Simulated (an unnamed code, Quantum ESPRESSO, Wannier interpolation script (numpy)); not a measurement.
# free-standing triangular Ni monolayer, spacing 2.778 A: anisotropy of the anomalous Hall effect, part 2 of 2

Aim: see how the Hall vector of free-standing triangular Ni monolayer, spacing 2.778 A follows the direction of the moments.

unnamed code; PBE, plane waves, spinors with spin–orbit coupling; Wannier interpolation.

So far. Step 4 (Berry-phase sums): On the meshes from coarse to fine the spin Hall component z:xy at 100 K reads 0.367, 0.381 and 0.383 (hbar/e) e²/h. The last step changes it by under 1 %, so at the Fermi energy the sum has settled for this model. Step 5 (Self-consistent run, the unnamed code): The run ends ferromagnetic, in the typed pattern.

### Step 6. Overlaps and projections

Level of this step: PBE plane-wave DFT on spinors with spin-orbit coupling, norm-conserving fully relativistic potentials; Wannier functions (unnamed code).

The Wannier step is made anew for this run.

Trial orbitals: Ni 4s, Ni 4p and Ni 3d (18 spinor functions). The windows are counted from the Fermi energy of the run before: outer to 38.0 eV above it, frozen to 3.0 eV.

input.yaml

```yaml
crystal:
  lattice:
    - [2.778, 0.0, 0.0]
    - [-1.389, 2.405819, 0.0]
    - [0.0, 0.0, 14.0]
  atoms:
    - { symbol: Ni, position: [0.0, 0.0, 0.5], spin: 1.0, spin_axis: [1.0, 0.0, 0.0] }
kpoints:
  mp_grid: { grid: [9, 9, 1] }
scf:
  occupations: { method: fermi_dirac, width: 0.05 }
  n_extra_bands: 10
  max_iter: 120
hamiltonian:
  xc: pbe
  pseudopotentials: { kind: nc_fr }
magnetization:
  noncollinear: true
  spin_orbit: true
basis:
  ecutwfc: 1070.0
checkpoint:
  read: ck
  post_process_only: true
output:
  wannier:
    kmesh: [6, 6, 1]
    projections:
      - { species: Ni, l: s, shell: 4 }
      - { species: Ni, l: p, shell: 4 }
      - { species: Ni, l: d, shell: 3 }
    seedname: w
    disentanglement: { window: [-6.81, 35.73], frozen_window: [-6.81, 0.73] }
```

Command:

```
dft run input.yaml --threads 2 --pin off --max-ram 6144MiB --backend cpu --events-out ev --progress --plain --runs-dir out
```

Numbers of over 12 decimals in the logs are rounded to 6 here.

Log:

```text
[...]
Ni: the file doesn't list 4p, so it is added from the neutral free atom
[...]
Crystal: 1 atoms, lattice volume = 93.567 Å³
Basis set: ecut = 1070 eV, 7497 PW (Γ)
Bands: 28, of which v1, the nominal top of the filled ones, is band 18 counted from 1 (17 counted from 0)
Symmetry: 4 space group operations + 4 with time reversal
[...]
k-points: 25 of 81
[...]
--- Band table (eV; the first three rows and the last of 25) ---
  k-point 0: bands = [... 14 lower, -3.3969, -3.0860, -2.9986, -2.9974, -2.0203, -2.0114, -0.8620, -0.7656, ... 6 higher]
  k-point 1: bands = [... 14 lower, -3.4583, -3.0743, -3.0214, -2.8891, -2.3081, -2.0320, -0.3164, -0.3094, ... 6 higher]
  k-point 2: bands = [... 14 lower, -3.3699, -3.1933, -2.8753, -2.6842, -2.5989, -2.0854, 0.8504, 0.8998, ... 6 higher]
  k-point 24: bands = [... 14 lower, -3.2116, -2.9197, -2.5934, -2.3372, -1.6081, -1.1639, 3.5599, 3.5847, ... 6 higher]
[key lines of the parts left out:]
Magnetization: |M| = 0.9043 μB,  M = (+0.9043, -0.0000, +0.0000) μB
Free energy (F): -4563.223936 eV
Fermi energy:    -2.268665 eV
```

Run time: 7.2 min. Hardware: 2 threads of Arm Neoverse V1, shared host; peak memory 2.3 GiB; 14 min of CPU time.

The run wrote the overlaps, projections and energies for the next step.

### Step 7. Sums over the zone

The script again builds its own model from the overlaps and sums it.

berry.in

```
seed = w
model = projections
fermi_energy = -2.26866
temperature = 100
threads = 2
electrons = 10
moments = 0.938 0.000 -0.000
meshes = 66 66 1  144 144 1  216 216 1
reduce_mesh = true
outer_window = -6.81 34.87
frozen_window = -6.81 0.73
subspace_iterations = 15
spread_steps = 150
start = atomic
broadening = 0.1
plane = -0.5 -0.5 -0.0  1 0 0  0 1 0
plane_points = 61
node_window = 0.2
node_mesh = 14
tight_binding_limit = true
bands_file = bands.tsv
path = 0 0 0  0.49999997 4.45e-08 0  0.33333331 0.3333334 0  0 0 0
check_window = 1.5
```

Command:

```
python berry.py berry.in
```

Log:

```text
Wannier interpolation of Berry-phase quantities

 bands 128, functions 18, k-points 36 (6 6 1), neighbours 8
 states in the outer window: 88 to 119; frozen: 10 to 14
 subspace: Omega_I = 12.2249 A^2 after 15 iterations; least singular value of the projections 1.54e-01; spread descent 43 steps; share on the trial orbitals 0.9600
 total spread 19.8813 A^2
   n      centre (A)                     spread (A^2)
   1    0.0000    0.0000    7.0000     1.7162
   2    0.0000    0.0000    7.0000     1.7162
   3    0.0000    0.0000    7.0000     2.4353
   4    0.0000    0.0000    7.0000     2.4353
   5    0.0000    0.0000    7.0000     1.7495
   6    0.0000    0.0000    7.0000     1.7495
[...]
sums are averaged over 8 operations of the point group (4 with time reversal)
 Fermi level of the model for 10 electrons at 100 K: -2.2593 eV (+9 meV from the typed one)

 bands on the path within 1.5 eV of the Fermi level: miss against the run's own, r.m.s. 13.2 meV, largest 198 meV (702 levels)
 model ready after 5 s

 anomalous Hall conductivity at the Fermi level (S/cm)
   mesh            T = 0: yz          zx          xy    |  T: yz          zx          xy       seconds   points summed
   66   66    1          2.9         0.0         0.0  |         2.8         0.0         0.0       1.3      4356
  144  144    1          2.9         0.0         0.0  |         2.8         0.0         0.0       1.7      5652
  216  216    1          2.8         0.0         0.0  |         2.8         0.0         0.0       3.7     12348
 mesh 66 66 1: spin Hall z:xy x:yz y:zx     463.0       2.1      10.9; orbital     809.3     -95.0     -28.6; Nernst   0.006   0.000   0.000
 mesh 144 144 1: spin Hall z:xy x:yz y:zx     564.1       2.0      11.4; orbital     834.3     -94.9     -28.9; Nernst   0.005   0.000   0.000
 mesh 216 216 1: spin Hall z:xy x:yz y:zx     559.1       2.1      10.7; orbital     832.6     -94.9     -44.5; Nernst   0.005   0.000   0.000
 without the off-diagonal position elements, mesh 144 144 1, at T:         0.0         0.0         0.0
 largest part removed by the averaging on the shifted mesh 66 66 1 (noise of model and mesh): ahc 0, shc 42, ohc 33

 at the Fermi level, T = 100 K: states below 10.000, density of states 3.131 /eV a cell
 anomalous Nernst conductivity yz zx xy (A/(m K)):     0.005     0.000     0.000
 plasma energies xx yy zz (eV):    2.945    2.705    0.000
 spin moment of the model (muB):    0.946    0.000    0.000
 orbital moment about the atoms (muB):   0.2472   0.0000   0.0000
 spin Hall conductivity ((hbar/e) S/cm); rows current, columns field
   x         0.0        0.0        0.0
             0.0        0.0        2.1
             0.0       -7.0        0.0
   y         0.0        0.0       -1.7
             0.0        0.0        0.0
            10.7        0.0        0.0
   z         0.0      559.1        0.0
          -322.9        0.0        0.0
             0.0        0.0        0.0
 orbital (atom-centred) Hall conductivity ((hbar/e) S/cm); rows current, columns field
   x         0.0        0.0        0.0
             0.0        0.0      -94.9
             0.0       21.7        0.0
   y         0.0        0.0       95.4
             0.0        0.0        0.0
           -44.5        0.0        0.0
   z         0.0      832.6        0.0
          -655.1        0.0        0.0
             0.0        0.0        0.0
[...]
curvature map on 61 x 61 points: largest |Omega| x y z (A^2)        0.4        0.2        0.0

 touching points of neighbouring bands within 0.2 eV: 6 found (0 s; the search isn't exhaustive)
    k (fractional)              lower band  E-EF (eV)  Chern number
   0.2522  -0.3415   0.0000       11       0.089 line or unresolved
  -0.2522  -0.0893   0.0000       11       0.089 line or unresolved
   0.0134   0.3711   0.0000       10       0.122 line or unresolved
  -0.2522   0.3415   0.0000       11       0.089 line or unresolved
  -0.0134  -0.3711   0.0000       10       0.122 line or unresolved
  -0.3678  -0.0184   0.0000       10       0.104 line or unresolved

 done after 14 s
```

Run time: 15 s. Hardware: 2 threads; peak memory 0.39 GiB.

The model follows the run's bands within 1.5 eV of the Fermi energy to 13 meV r.m.s. and 198 meV at worst, inside the 50 and 400 meV that were set as limits.

The magnetic point group allows no Hall current in the plane, so the Hall and Nernst sums vanish at every filling.

### Step 8. Trends

```csv
run,"Hall conductance, xy (e²/h)","miss along the path near the Fermi energy, r.m.s. (eV)",core-minutes
"spin along (0.00, 0.00, 1.00)",1.04,0.0132,12
"spin along (1.00, 0.00, 0.00)",0,0.0132,17
```

### Step 9. What came out

| Quantity | Value |
| --- | --- |
| Hall conductance, xy, spin along (0.00, 0.00, 1.00) | 1.04 e²/h |
| Hall conductance, xy, spin along (1.00, 0.00, 0.00) | 0 e²/h |

In words: The sheet's Hall conductance is 1.04 e²/h with the spin along the normal and 0 e²/h with it in the plane, where the symmetry of this direction forbids it at every filling. The key l_leaves_out is set in some of the runs alone, so the orbital Hall values in their logs rest on different operators. Some of the Wannier steps also ran the program's own minimisation, which adds to their cost and isn't used in the sums. The free energy is lowest for spin along (1.00, 0.00, 0.00), by 0.96 meV a cell; on these meshes that difference is a rough guide at best. Only the intrinsic part is computed; wherever there are carriers, scattering adds side-jump and skew parts of either sign. The typed magnetic state was kept; it was not shown to be the lowest, and a real sample may order otherwise. The atoms were not relaxed.

[Logs and program files are shortened in this print: banners, set-up blocks, solver, clock and traceback lines can be left out without a mark of their own.]

[Logs are printed without paths, hosts, clocks, repeated set-up lines and the standing remarks that a program may print on its own settings, such as how far it seeks lower states.]

[Hosts, paths, dates, database ids (printed as entryN), source tags and the programs' standing remarks are cut or masked in the printed files.]

[Where a cell is said to come from a database of computed structures, the database is the Materials Project.]

[Lattice constants of own cells that a recipe calls measured were typed without a cited source.]

[This study's Quantum ESPRESSO runs used version 7.5.]
